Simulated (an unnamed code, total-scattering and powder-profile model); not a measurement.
# One structure, several PDFs: Ba₂MgAl₂Sn₂

Space group Immm (no. 71), a = 4.5621 Å, b = 5.0693 Å, c = 20.2661 Å.

```
site  atom    x    y       z
  4i    Ba  1/2  1/2  0.6769
  4i    Sn  1/2  1/2  0.8656
  4j    Al    0  1/2  0.9399
  2b    Mg  1/2    0       0
```

A made-up structure: cell and coordinates come from a PBE relaxation of a made-up starting structure.

G(r) = 4πr[ρ(r) − ρ₀] is calculated in real space: each pair gives a Gaussian of variance (Ui + Uj)(1 − δ₂/r² + Qbroad²r²) and weight bi bj/⟨b⟩², damped by exp(−(Qdamp r)²/2) and cut at Qmax. Base settings: X-ray weights (bi = Z), Uiso Ba 0.0071, Sn 0.0085, Al 0.0131, Mg 0.013 Å², Qmax 30 Å⁻¹, Qdamp 0.03 Å⁻¹, Qbroad 0.01 Å⁻¹, δ₂ 2.5 Å², r up to 8.0 Å.

Maxima of clear prominence from the shortest distance on (24 at most), r in Å (G in Å⁻²): 2.72 (-0.3), 3.52 (4.6), 4.53 (2.8), 5.07 (-0.1), 5.83 (1.6), 6.83 (1.1), 7.20 (2.0), 7.89 (2.6).

Change: Qmax to 35.

Maxima: 2.72 (-0.3), 3.52 (4.6), 4.53 (2.8), 5.07 (-0.1), 5.83 (1.6), 6.83 (1.1), 7.20 (2.0), 7.89 (2.6). Against the base, the maximum nearest 2.72 Å goes from -0.3 to -0.3 Å⁻² (shells may merge or split there), the r.m.s. of G beyond 5.6 Å goes from 1.21 to 1.21 and the largest change of G is -0.0 Å⁻², at 3.6 Å. Qmax sets the resolution: a lower cut widens all peaks alike and adds ripples of period 2π/Qmax.

Change: the radiation to neutrons.

Maxima: 2.73 (0.2), 3.55 (3.8), 4.54 (1.3), 5.07 (-0.5), 5.82 (2.5), 6.82 (1.2), 7.91 (1.8). Against the base, the maximum nearest 2.72 Å goes from -0.3 to 0.2 Å⁻² (shells may merge or split there), the r.m.s. of G beyond 5.6 Å goes from 1.21 to 1.16 and the largest change of G is -1.4 Å⁻², at 4.5 Å. Distances stay, weights change with bi bj.

Change: Qdamp to 0.005.

Maxima: 2.72 (-0.3), 3.52 (4.7), 4.53 (2.8), 5.07 (-0.1), 5.83 (1.7), 6.83 (1.1), 7.20 (2.1), 7.89 (2.7). Against the base, the maximum nearest 2.72 Å goes from -0.3 to -0.3 Å⁻² (shells may merge or split there), the r.m.s. of G beyond 5.6 Å goes from 1.21 to 1.24 and the largest change of G is +0.1 Å⁻², at 7.9 Å. Qdamp scales G by exp(−(Qdamp r)²/2), so it lowers the near peaks least.

Change: δ₂ to 0.

Maxima: 2.71 (-0.4), 3.52 (4.1), 4.53 (2.5), 5.07 (-0.2), 5.83 (1.5), 6.83 (1.1), 7.20 (2.0), 7.89 (2.6). Against the base, the maximum nearest 2.72 Å goes from -0.3 to -0.4 Å⁻² (shells may merge or split there), the r.m.s. of G beyond 5.6 Å goes from 1.21 to 1.18 and the largest change of G is -0.6 Å⁻², at 3.5 Å. δ₂ narrows mostly the nearest peaks, as correlated motion does.

**Question.** One more setting was changed from the base, and the maxima became 2.59 (-0.2), 3.55 (3.0), 4.55 (1.5), 5.88 (0.5), 7.00 (1.8), 7.86 (1.2). Which, and how?

Against the base, the maximum nearest 2.72 Å goes from -0.3 to -0.2 Å⁻² (shells may merge or split there), the r.m.s. of G beyond 5.6 Å goes from 1.21 to 0.94, the largest change of G is -1.6 Å⁻², at 3.5 Å and the ripple well below the shortest distance goes from 0.00 to 0.17. The change: Qmax to 8. Qmax sets the resolution: a lower cut widens all peaks alike and adds ripples of period 2π/Qmax.

Measured cost of a run of the study that this comes from (unnamed code, cell relaxation, PBE, Ba2MgAl2Sn2, 7 atoms, k-mesh 8×8×8, cutoff 420 eV): 60 s on 4 threads of Intel Xeon Platinum 8375C at 2.90GHz (Ice Lake), shared host.

[Logs are printed without paths, hosts, clocks, repeated set-up lines and the standing remarks that a program may print on its own settings, such as how far it seeks lower states.]

[A formula made up here can match a known compound.]
